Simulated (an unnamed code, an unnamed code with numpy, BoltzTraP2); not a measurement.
# Sr2SeO (invented, alpha-NaFeO2 type): band edges, effective masses and transport, part 2 of 2

How do electrons and holes move in Sr2SeO (invented, alpha-NaFeO2 type)? Find the band edges, their curvature and the transport coefficients against doping.

unnamed code; DFT PBEsol, scalar-relativistic, plane waves, PAW.

So far, gap on the ground-state mesh (eV): step 2 (a first look on a coarse mesh) 1.99; step 3 (rough relaxation) 1.79; step 4 (relaxation) 1.82; step 5 (tight relaxation) 1.82. The relaxed cell has a = 3.965, c = 19.928 Å (conventional setting).

### 7. Curvature at the band edges

Central differences along 13 directions give the curvature at each extremum. Two step lengths are used, which the caption names.

Contents of input.yaml:

```yaml
crystal:
  lattice:
    - [1.9824907714, 1.1445917475, 6.642506815]
    - [-1.9824907714, 1.1445917475, 6.642506815]
    - [0.0, -2.2891829941, 6.6425069013]
  atoms:
    - { symbol: O, position: [1.0, 0.0, 0.0] }
    - { symbol: Se, position: [0.5, 0.5, 0.5] }
    - { symbol: Sr, position: [0.2634526532, 0.2634526532, 0.2634526532] }
    - { symbol: Sr, position: [0.7365473468, 0.7365473468, 0.7365473468] }
kpoints:
  mp_grid: { grid: [9, 9, 9] }
hamiltonian:
  xc: pbesol
scf:
  occupations: { method: gaussian, width: 0.01 }
  n_extra_bands: 10
output:
  eigenvalues: true
  eigenstates:
    kpoints:
      - [0.0, -0.5, -0.5]
      - [0.002524186, -0.502524186, -0.5]
      - [0.001457339, -0.498542661, -0.502914678]
      - [0.008457502, -0.491542498, -0.491542498]
      - [0.002815363, -0.500754374, -0.502060989]
      - [0.000754374, -0.502815363, -0.497939011]
      - [0.007765226, -0.495804512, -0.494019643]
      - [-0.004195488, -0.507765226, -0.505980357]
      [... 151 more points cut here ...]
checkpoint:
  read: start.run
  write: ck
  compress: false
  write_wavefunctions: false
  write_every: 100000
```

Command:

```bash
> dft run input.yaml --threads 2 --pin off --max-ram 5120MiB --backend cpu --events-out ev --progress --plain --runs-dir out
```

Run time: 11 s. Hardware: 2 threads of Arm Neoverse V2, shared host; peak memory 0.46 GiB; 23 s of CPU time.

This step gave:

```yaml
gap: 1.776 eV
least_direct_gap_at_the_extrema: 2.262 eV
```

Principal masses from central differences at 0.008 and 0.03 1/Å; none where several bands meet, where no mass tensor could be fitted or where the gap at the point is too small for a parabola. Band extrema:

| band | point | k1 | k2 | k3 | valleys in the zone | degeneracy | E - E_VBM (eV) | direct gap there (eV) | m1 (m_e) | m2 (m_e) | m3 (m_e) | DOS mass of one valley (m_e) | conductivity mass (m_e) | non-parabolicity (1/eV) |
| --- | --- | --- | --- | --- | --- | --- | --- | --- | --- | --- | --- | --- | --- | --- |
| conduction | F | 0 | -0.5 | -0.5 | 3 | 1 | 1.776 | 2.373 | 0.285 | 0.366 | 1.36 | 0.521 | 0.43 | - |
| conduction | Γ | 0 | 0 | 0 | 1 | 1 | 2.262 | 2.262 | 0.25 | 0.334 | 0.334 | 0.303 | 0.3 | - |
| valence | Γ | 0 | 0 | 0 | 1 | 2 | 0 | 2.262 | - | - | - | - | - | - |

Cartesian directions of the cell. Directional masses, by row:

| band | point | branch from the edge | offset from the edge (eV) | m along 100 (m_e) | m along 010 (m_e) | m along 001 (m_e) | m along 110 (m_e) | m along 101 (m_e) | m along 011 (m_e) | m along 111 (m_e) |
| --- | --- | --- | --- | --- | --- | --- | --- | --- | --- | --- |
| conduction | F | 1 | 0 | 0.512 | 0.334 | 0.492 | 0.635 | 0.856 | 0.491 | 1.16 |
| conduction | Γ | 1 | 0 | 0.334 | 0.334 | 0.25 | 0.334 | 0.286 | 0.286 | 0.3 |
| valence | Γ | 1 | 0 | 1.16 | 1.16 | 1.52 | 1.16 | 1.37 | 0.988 | 1.61 |
| valence | Γ | 2 | 0 | 0.224 | 0.224 | 1.52 | 0.224 | 0.385 | 0.433 | 0.297 |

Band alignment, in eV, zero at the valence-band maximum:

|  | energy (eV) |
| --- | --- |
| conduction F | 1.78 |
| conduction Γ | 2.26 |
| valence Γ | 0.00 |
| valence Γ | 0.00 |

The refined gap is 1.776 eV, 43 meV under the value on the ground-state mesh, which misses an extremum.

### 8. Transport from the interpolated bands

The bands are interpolated by star functions and summed on a fine mesh. With rigid bands and one relaxation time τ, the Seebeck coefficient is free of τ and the conductivities scale with it.

This step: DFT PBEsol, scalar-relativistic, plane waves, PAW (unnamed code with numpy post-processing).

This step gave:

```
hole density-of-states mass at 300 K     : 1.59 m_e, all valleys
electron density-of-states mass at 300 K : 1.1 m_e, all valleys; rough where light
gap used                                 : 1.776 eV
```

Rigid bands, constant relaxation time; rows that the mesh does not resolve are left out; y agrees with x. Transport, by row, the first 40 of 48 rows:

| T (K) | doping (cm^-3, + holes) | mu - E_VBM (eV) | S x (uV/K) | S z (uV/K) | sigma/tau x (1/(Ω m s)) | sigma/tau z (1/(Ω m s)) | kappa_e/tau x (W/(m K s)) | kappa_e/tau z (W/(m K s)) | S² sigma/tau x (W/(m K² s)) | S² sigma/tau z (W/(m K² s)) | R_H, B along z (cm³/C) | Lorenz number (1e-8 V²/K²) | conductivity mass (m_e) | minority/majority carriers | mean S with tau ~ 1/DOS (uV/K) |
| --- | --- | --- | --- | --- | --- | --- | --- | --- | --- | --- | --- | --- | --- | --- | --- |
| 300 | -1.00e21 | 2.087 | -33.3 | -34.9 | 5.83e19 | 5.13e19 | 4.17e14 | 3.67e14 | 6.45e10 | 6.26e10 | -0.0053 | 2.38 | 0.503 | 4.30e-37 | -18.6 |
| 300 | -3.00e20 | 1.917 | -71.5 | -72.7 | 1.90e19 | 1.62e19 | 1.28e14 | 1.09e14 | 9.74e10 | 8.57e10 | -0.0174 | 2.24 | 0.467 | 1.00e-33 | -46.9 |
| 300 | -1.00e20 | 1.837 | -131 | -132.2 | 6.57e18 | 5.53e18 | 4.06e13 | 3.44e13 | 1.13e11 | 9.66e10 | -0.052 | 2.06 | 0.453 | 6.80e-32 | -95.8 |
| 300 | -3.00e19 | 1.786 | -217.8 | -219 | 2.01e18 | 1.68e18 | 1.16e13 | 9.77e12 | 9.52e10 | 8.05e10 | -0.173 | 1.93 | 0.446 | 1.70e-30 | -175.5 |
| 300 | -1.00e19 | 1.751 | -307 | -308.2 | 6.73e17 | 5.62e17 | 3.78e12 | 3.19e12 | 6.34e10 | 5.34e10 | -0.519 | 1.88 | 0.443 | 1.90e-29 | -261.9 |
| 300 | -3.00e18 | 1.718 | -408.8 | -410 | 2.02e17 | 1.69e17 | 1.12e12 | 9.47e11 | 3.38e10 | 2.84e10 | -1.73 | 1.86 | 0.442 | 2.30e-28 | -362.5 |
| 300 | -1.00e18 | 1.689 | -502.9 | -504.1 | 6.75e16 | 5.63e16 | 3.74e11 | 3.15e11 | 1.71e10 | 1.43e10 | -5.19 | 1.85 | 0.442 | 2.10e-27 | -456.3 |
| 300 | -1.00e17 | 1.629 | -701 | -702.3 | 6.75e15 | 5.64e15 | 3.73e10 | 3.14e10 | 3.32e9 | 2.78e9 | -51.9 | 1.85 | 0.442 | 2.10e-25 | -654.3 |
| 300 | 1.00e17 | 0.1607 | 756.8 | 741 | 3.85e15 | 1.50e15 | 2.20e10 | 7.29e9 | 2.21e9 | 8.25e8 | 99.4 | 1.86 | 0.918 | 2.10e-25 | 697 |
| 300 | 1.00e18 | 0.1011 | 558.6 | 542.8 | 3.85e16 | 1.50e16 | 2.20e11 | 7.29e10 | 1.20e10 | 4.42e9 | 9.93 | 1.86 | 0.919 | 2.10e-27 | 498.8 |
| 300 | 3.00e18 | 0.0723 | 464.2 | 448.4 | 1.16e17 | 4.50e16 | 6.61e11 | 2.19e11 | 2.49e10 | 9.04e9 | 3.31 | 1.86 | 0.919 | 2.30e-28 | 404.7 |
| 300 | 1.00e19 | 0.04 | 361.7 | 345.8 | 3.84e17 | 1.49e17 | 2.21e12 | 7.30e11 | 5.03e10 | 1.78e10 | 0.99 | 1.87 | 0.921 | 2.00e-29 | 302.8 |
| 300 | 3.00e19 | 0.0083 | 270.5 | 254.3 | 1.15e18 | 4.40e17 | 6.71e12 | 2.19e12 | 8.41e10 | 2.84e10 | 0.328 | 1.9 | 0.926 | 2.00e-30 | 213 |
| 300 | 1.00e20 | -0.0337 | 177.7 | 160.7 | 3.78e18 | 1.39e18 | 2.29e13 | 7.20e12 | 1.19e11 | 3.58e10 | 0.0966 | 1.98 | 0.945 | 1.20e-31 | 123.7 |
| 300 | 3.00e20 | -0.089 | 108.5 | 88 | 1.08e19 | 3.60e18 | 7.05e13 | 1.98e13 | 1.28e11 | 2.79e10 | 0.0317 | 2.12 | 1 | 4.50e-33 | 58.7 |
| 300 | 1.00e21 | -0.1858 | 60.7 | 20.8 | 3.14e19 | 7.48e18 | 2.19e14 | 4.19e13 | 1.16e11 | 3.23e9 | 0.00977 | 2.27 | 1.2 | 3.20e-35 | 13.8 |
| 600 | -1.00e21 | 2.08 | -65.4 | -68.6 | 5.76e19 | 5.09e19 | 7.76e14 | 6.96e14 | 2.46e11 | 2.39e11 | -0.00531 | 2.26 | 0.509 | 5.50e-19 | -38.1 |
| 600 | -3.00e20 | 1.902 | -128.6 | -131.1 | 1.86e19 | 1.60e19 | 2.28e14 | 1.99e14 | 3.08e11 | 2.74e11 | -0.0175 | 2.05 | 0.477 | 5.80e-17 | -91.9 |
| 600 | -1.00e20 | 1.806 | -206.9 | -209.1 | 6.38e18 | 5.42e18 | 7.31e13 | 6.34e13 | 2.73e11 | 2.37e11 | -0.0523 | 1.92 | 0.465 | 1.10e-15 | -163.8 |
| 600 | -3.00e19 | 1.729 | -304 | -306.2 | 1.93e18 | 1.64e18 | 2.15e13 | 1.86e13 | 1.79e11 | 1.54e11 | -0.174 | 1.86 | 0.461 | 1.60e-14 | -257.7 |
| 600 | -1.00e19 | 1.668 | -396.6 | -398.8 | 6.47e17 | 5.47e17 | 7.12e12 | 6.15e12 | 1.02e11 | 8.70e10 | -0.522 | 1.84 | 0.459 | 1.60e-13 | -349.3 |
| 600 | -3.00e18 | 1.604 | -499.7 | -501.9 | 1.94e17 | 1.64e17 | 2.13e12 | 1.84e12 | 4.85e10 | 4.14e10 | -1.74 | 1.84 | 0.459 | 1.80e-12 | -451.9 |
| 600 | -1.00e18 | 1.547 | -594.1 | -596.3 | 6.48e16 | 5.48e16 | 7.09e11 | 6.12e11 | 2.29e10 | 1.95e10 | -5.22 | 1.84 | 0.459 | 1.70e-11 | -546.3 |
| 600 | -1.00e17 | 1.428 | -792.5 | -794.7 | 6.48e15 | 5.48e15 | 7.09e10 | 6.12e10 | 4.07e9 | 3.46e9 | -52.2 | 1.84 | 0.459 | 1.70e-9 | -744.5 |
| 600 | 1.00e17 | 0.3827 | 859.1 | 819.9 | 3.49e15 | 1.11e15 | 3.98e10 | 7.56e9 | 2.58e9 | 7.46e8 | 98.1 | 1.8 | 1.04 | 1.70e-9 | 787.2 |
| 600 | 1.00e18 | 0.2635 | 660.7 | 621.5 | 3.49e16 | 1.11e16 | 3.98e11 | 7.56e10 | 1.52e10 | 4.28e9 | 9.81 | 1.8 | 1.04 | 1.70e-11 | 588.9 |
| 600 | 3.00e18 | 0.2065 | 566.2 | 527 | 1.05e17 | 3.32e16 | 1.19e12 | 2.27e11 | 3.36e10 | 9.23e9 | 3.27 | 1.8 | 1.05 | 1.80e-12 | 494.4 |
| 600 | 1.00e19 | 0.1436 | 462.9 | 423.5 | 3.49e17 | 1.10e17 | 3.98e12 | 7.53e11 | 7.47e10 | 1.98e10 | 0.981 | 1.8 | 1.05 | 1.60e-13 | 391.2 |
| 600 | 3.00e19 | 0.0849 | 369.5 | 329.6 | 1.04e18 | 3.26e17 | 1.20e13 | 2.24e12 | 1.42e11 | 3.55e10 | 0.327 | 1.81 | 1.05 | 1.70e-14 | 298 |
| 600 | 1.00e20 | 0.0162 | 270.3 | 228.4 | 3.43e18 | 1.04e18 | 3.98e13 | 7.23e12 | 2.50e11 | 5.42e10 | 0.0978 | 1.84 | 1.07 | 1.40e-15 | 199.4 |
| 600 | 3.00e20 | -0.0575 | 187.1 | 139.7 | 9.91e18 | 2.75e18 | 1.19e14 | 1.97e13 | 3.47e11 | 5.36e10 | 0.0326 | 1.9 | 1.12 | 1.10e-16 | 117.7 |
| 600 | 1.00e21 | -0.167 | 113.2 | 48.4 | 2.97e19 | 5.99e18 | 3.73e14 | 4.88e13 | 3.80e11 | 1.40e10 | 0.00992 | 2.03 | 1.29 | 4.00e-18 | 52 |
| 900 | -1.00e21 | 2.067 | -94.8 | -99.8 | 5.64e19 | 5.03e19 | 1.07e15 | 9.94e14 | 5.07e11 | 5.01e11 | -0.00534 | 2.14 | 0.519 | 9.20e-13 | -57.9 |
| 900 | -3.00e20 | 1.874 | -171.2 | -175.1 | 1.81e19 | 1.57e19 | 3.15e14 | 2.84e14 | 5.30e11 | 4.82e11 | -0.0176 | 1.96 | 0.489 | 3.60e-11 | -128 |
| 900 | -1.00e20 | 1.758 | -256.1 | -259.8 | 6.17e18 | 5.31e18 | 1.03e14 | 9.19e13 | 4.05e11 | 3.58e11 | -0.0527 | 1.87 | 0.479 | 4.90e-10 | -209.2 |
| 900 | -3.00e19 | 1.653 | -356.1 | -359.7 | 1.87e18 | 1.60e18 | 3.05e13 | 2.72e13 | 2.37e11 | 2.07e11 | -0.175 | 1.84 | 0.475 | 6.40e-9 | -307.6 |
| 900 | -1.00e19 | 1.564 | -449.7 | -453.3 | 6.24e17 | 5.35e17 | 1.01e13 | 9.04e12 | 1.26e11 | 1.10e11 | -0.526 | 1.83 | 0.474 | 6.00e-8 | -400.6 |
| 900 | -3.00e18 | 1.469 | -553.1 | -556.6 | 1.87e17 | 1.60e17 | 3.04e12 | 2.71e12 | 5.73e10 | 4.97e10 | -1.75 | 1.83 | 0.474 | 6.80e-7 | -503.8 |
| 900 | -1.00e18 | 1.384 | -647.6 | -651.2 | 6.24e16 | 5.35e16 | 1.01e12 | 9.02e11 | 2.62e10 | 2.27e10 | -5.26 | 1.83 | 0.474 | 6.10e-6 | -598.3 |
| 900 | -1.00e17 | 1.205 | -845.2 | -849.3 | 6.25e15 | 5.35e15 | 1.11e11 | 9.27e10 | 4.47e9 | 3.86e9 | -52.5 | 1.96 | 0.474 | 6.10e-4 | -796.4 |

Mean of the diagonal. Table of Seebeck coefficient by p-type doping:

| p-type doping (cm^-3) | 300 K (μV/K) | 600 K (μV/K) | 900 K (μV/K) |
| --- | --- | --- | --- |
| 1.0e17 | 752 | 846 | 896 |
| 1.0e18 | 553 | 648 | 703 |
| 3.0e18 | 459 | 553 | 608 |
| 1.0e19 | 356 | 450 | 505 |
| 3.0e19 | 265 | 356 | 411 |
| 1.0e20 | 172 | 256 | 309 |
| 3.0e20 | 102 | 171 | 219 |
| 1.0e21 | 47.4 | 91.6 | 130 |

Table of density of states by energy, zero at the valence-band maximum; read off at these points:

| energy (eV) | density of states (states/eV/cell) |
| --- | --- |
| -1.50 | 7.46 |
| -1.40 | 5.94 |
| -1.30 | 3.97 |
| -1.20 | 3.54 |
| -1.10 | 2.39 |
| -1.00 | 1.98 |
| -0.90 | 1.92 |
| -0.80 | 2.11 |
| -0.70 | 3.05 |
| -0.68 | 3.06 |
| -0.60 | 2.84 |
| -0.50 | 1.87 |
| -0.40 | 1.59 |
| -0.30 | 1.42 |
| -0.20 | 0.941 |
| -0.10 | 0.483 |
| 0.00 | 0.037 |
| 0.10 | 0 |
| 0.20 | 0 |
| 0.30 | 0 |
| 0.40 | 0 |
| 0.50 | 0 |
| 0.60 | 0 |
| 0.70 | 0 |
| 0.80 | 0 |
| 0.90 | 0 |
| 1.00 | 0 |
| 1.10 | 0 |
| 1.20 | 0 |
| 1.30 | 0 |
| 1.40 | 0 |
| 1.50 | 0 |
| 1.60 | 0 |
| 1.70 | 0 |
| 1.80 | 0.107 |
| 1.90 | 0.266 |
| 2.00 | 0.369 |
| 2.10 | 0.461 |
| 2.20 | 0.556 |
| 2.30 | 0.686 |
| 2.40 | 0.847 |
| 2.50 | 0.995 |
| 2.60 | 1.12 |
| 2.70 | 1.45 |
| 2.80 | 1.94 |
| 2.90 | 2.36 |
| 2.96 | 2.48 |
| 3.00 | 2.16 |
| 3.10 | 1.75 |
| 3.20 | 1.49 |

Settings: bands on 18×18×18 points, 3240 star functions (5 a point), sums on 120×120×120; no shift of the gap.

The thermal density-of-states mass of electrons, 1.1 mₑ, agrees with 1.1 mₑ from the curvature and the valley count.

### 9. BoltzTraP2

BoltzTraP2 reads the same dense bands, as an independent check.

This step: DFT PBEsol, scalar-relativistic, plane waves, PAW; rigid bands, constant relaxation time (BoltzTraP2 26.3.1).

Command:

```bash
> btp2 -vv -n 2 interpolate -m 10 -e -0.1 -E 0.1 boltztrap.boltztrap
> btp2 -vv -n 2 integrate interpolation.bt2 300:801:250
```

Wall time 7.3 s (2 threads); peak memory 0.89 GiB; 9 s of CPU time.

Resolved: 1.6 or more steps of the interpolation mesh to the thermal or Fermi wavevector, and some 400 points in the thermal shell; interpolated between the rows of .condtens and .halltens to the stated doping; y agrees with x. Transport, by row:

| T (K) | doping (cm^-3, + holes) | mu - E_VBM (eV) | S x (uV/K) | S z (uV/K) | sigma/tau x (1/(Ω m s)) | sigma/tau z (1/(Ω m s)) | kappa_e/tau x (W/(m K s)) | kappa_e/tau z (W/(m K s)) | R_H xyz, B along z (cm³/C) | resolved by the mesh |
| --- | --- | --- | --- | --- | --- | --- | --- | --- | --- | --- |
| 300 | -1.00e21 | 2.088 | -34 | -35.5 | 5.84e19 | 5.11e19 | 4.17e14 | 3.68e14 | -0.00529 | yes |
| 300 | -3.00e20 | 1.917 | -71.2 | -71.8 | 1.90e19 | 1.62e19 | 1.28e14 | 1.09e14 | -0.0174 | yes |
| 300 | -1.00e20 | 1.838 | -131.1 | -132.6 | 6.56e18 | 5.53e18 | 4.07e13 | 3.43e13 | -0.0521 | yes |
| 300 | -3.00e19 | 1.786 | -218.2 | -218.3 | 1.99e18 | 1.68e18 | 1.15e13 | 9.90e12 | -0.174 | yes |
| 300 | -1.00e19 | 1.751 | -307.7 | -306.8 | 6.66e17 | 5.62e17 | 3.75e12 | 3.23e12 | -0.525 | yes |
| 300 | -1.00e18 | 1.689 | -503.7 | -502.4 | 6.65e16 | 5.63e16 | 3.70e11 | 3.19e11 | -5.28 | yes |
| 300 | 1.00e18 | 0.1013 | 561.6 | 541 | 3.79e16 | 1.50e16 | 2.14e11 | 7.44e10 | 9.89 | yes |
| 300 | 1.00e19 | 0.0402 | 364.6 | 344.4 | 3.80e17 | 1.49e17 | 2.16e12 | 7.43e11 | 0.987 | yes |
| 300 | 3.00e19 | 0.0084 | 272.9 | 253.4 | 1.14e18 | 4.39e17 | 6.56e12 | 2.22e12 | 0.327 | yes |
| 300 | 1.00e20 | -0.0338 | 178.4 | 160.7 | 3.80e18 | 1.38e18 | 2.26e13 | 7.24e12 | 0.0964 | yes |
| 300 | 3.00e20 | -0.0891 | 107.6 | 88.6 | 1.09e19 | 3.59e18 | 7.09e13 | 1.97e13 | 0.0317 | yes |
| 300 | 1.00e21 | -0.1858 | 61.6 | 20.8 | 3.13e19 | 7.47e18 | 2.20e14 | 4.20e13 | 0.00977 | yes |
| 550 | -1.00e21 | 2.082 | -60.4 | -63.4 | 5.78e19 | 5.09e19 | 7.20e14 | 6.43e14 | -0.0053 | yes |
| 550 | -3.00e20 | 1.905 | -120.1 | -122.2 | 1.87e19 | 1.60e19 | 2.12e14 | 1.85e14 | -0.0175 | yes |
| 550 | -1.00e20 | 1.813 | -196.7 | -198.5 | 6.40e18 | 5.44e18 | 6.78e13 | 5.86e13 | -0.0523 | yes |
| 550 | -3.00e19 | 1.74 | -293 | -294.5 | 1.94e18 | 1.64e18 | 1.99e13 | 1.72e13 | -0.174 | yes |
| 550 | -1.00e19 | 1.684 | -385.5 | -386.8 | 6.49e17 | 5.49e17 | 6.56e12 | 5.67e12 | -0.524 | yes |
| 550 | -1.00e18 | 1.572 | -582.9 | -584.1 | 6.49e16 | 5.50e16 | 6.52e11 | 5.64e11 | -5.24 | yes |
| 550 | 1.00e18 | 0.2344 | 647.9 | 612.2 | 3.55e16 | 1.17e16 | 3.69e11 | 7.81e10 | 9.78 | yes |
| 550 | 1.00e19 | 0.1243 | 450.1 | 414.3 | 3.55e17 | 1.16e17 | 3.70e12 | 7.78e11 | 0.977 | yes |
| 550 | 3.00e19 | 0.0701 | 356.8 | 320.7 | 1.06e18 | 3.44e17 | 1.11e13 | 2.31e12 | 0.325 | yes |
| 550 | 1.00e20 | 0.0061 | 257.8 | 220.2 | 3.49e18 | 1.10e18 | 3.73e13 | 7.44e12 | 0.0974 | yes |
| 550 | 3.00e20 | -0.0642 | 175.8 | 133 | 1.01e19 | 2.88e18 | 1.12e14 | 2.02e13 | 0.0325 | yes |
| 550 | 1.00e21 | -0.1708 | 105.3 | 43.6 | 3.00e19 | 6.22e18 | 3.50e14 | 4.86e13 | 0.00991 | yes |
| 800 | -1.00e21 | 2.072 | -85.5 | -89.9 | 5.68e19 | 5.05e19 | 9.82e14 | 8.96e14 | -0.00532 | yes |
| 800 | -3.00e20 | 1.885 | -158.2 | -161.6 | 1.83e19 | 1.58e19 | 2.87e14 | 2.56e14 | -0.0176 | yes |
| 800 | -1.00e20 | 1.775 | -241.5 | -244.5 | 6.23e18 | 5.34e18 | 9.32e13 | 8.25e13 | -0.0526 | yes |
| 800 | -3.00e19 | 1.68 | -340.9 | -343.7 | 1.89e18 | 1.61e18 | 2.76e13 | 2.44e13 | -0.175 | yes |
| 800 | -1.00e19 | 1.6 | -434.3 | -437 | 6.30e17 | 5.38e17 | 9.16e12 | 8.09e12 | -0.526 | yes |
| 800 | -1.00e18 | 1.44 | -632.1 | -634.7 | 6.31e16 | 5.39e16 | 9.12e11 | 8.05e11 | -5.26 | yes |
| 800 | 1.00e18 | 0.3875 | 704.9 | 650.7 | 3.25e16 | 8.83e15 | 4.84e11 | 6.63e10 | 9.87 | yes |
| 800 | 1.00e19 | 0.2281 | 507 | 452.4 | 3.25e17 | 8.79e16 | 4.86e12 | 6.62e11 | 0.987 | yes |
| 800 | 3.00e19 | 0.1509 | 413.1 | 358.2 | 9.72e17 | 2.60e17 | 1.46e13 | 1.97e12 | 0.329 | yes |
| 800 | 1.00e20 | 0.0629 | 312.2 | 255.7 | 3.20e18 | 8.34e17 | 4.84e13 | 6.41e12 | 0.0987 | yes |
| 800 | 3.00e20 | -0.0262 | 225.1 | 164.1 | 9.33e18 | 2.23e18 | 1.44e14 | 1.79e13 | 0.0329 | yes |
| 800 | 1.00e21 | -0.1491 | 142.3 | 67.9 | 2.85e19 | 5.13e18 | 4.59e14 | 4.90e13 | 0.00987 | yes |

Where its mesh resolves the carriers it lies within 2 µV/K of the own sums, in the mean over directions.

### 10. Results

```yaml
gap: 1.776 eV, indirect
valence_band_maximum: Γ
conduction_band_minimum: F
electron_masses_m: 0.285, 0.366, 1.36
electron_valleys: 3
hole_masses_along_100_from_the_top_branch_down_m: 1.16, 0.224
hole_masses_along_001_from_the_top_branch_down_m: 1.52, 1.52
seebeck_coefficient_at_300_k_n_type_1e19_cm_minus3_x_y_z: -307, -307, -308 µV/K
seebeck_coefficient_at_300_k_p_type_1e19_cm_minus3_x_y_z: 362, 362, 346 µV/K
```

Sr2SeO (invented, alpha-NaFeO2 type) has an indirect gap of 1.78 eV at this level, from Γ to F, with conductivity masses of 0.43 mₑ (from the curvature) for electrons and 0.92 mₑ (thermal average) for holes. The conduction valley is strongly anisotropic: its heaviest mass is 4.8 times its lightest. The valence top is 2-fold degenerate, so holes have several branches whose masses depend on direction. At 1e20 cm⁻³ and 300 K the power factor over τ is larger for electrons, by a factor of 1.2; equal relaxation times are assumed, which favours heavy bands. BoltzTraP2 and the finer own interpolation differ by 0 µV/K in the median over 12 shared points, 1 at most. Between 1e17 and 1e18 cm⁻³ the Seebeck coefficient of holes falls by 198 µV/K, the (k/e) ln 10 = 198 µV/K a decade of a non-degenerate gas. Semilocal functionals usually give gaps that are too small, and light masses that are too light along with them. Spin–orbit coupling is left out, which can shift and split bands of the heavier elements. The structure was built on a prototype and is not known to exist; its stability against other structures was not tested. Heavy hole masses rest on level differences of a few meV, which the changing plane-wave count disturbs at this cutoff; they can be off by a quarter.

[Launcher and loader lines and one remark on files are left out of these logs.]

[Logs are printed without paths, hosts, clocks, repeated set-up lines and the standing remarks that a program may print on its own settings, such as how far it seeks lower states.]

[Hosts, paths, dates, database ids (printed as entryN), source tags and the programs' standing remarks are cut or masked in the printed files.]
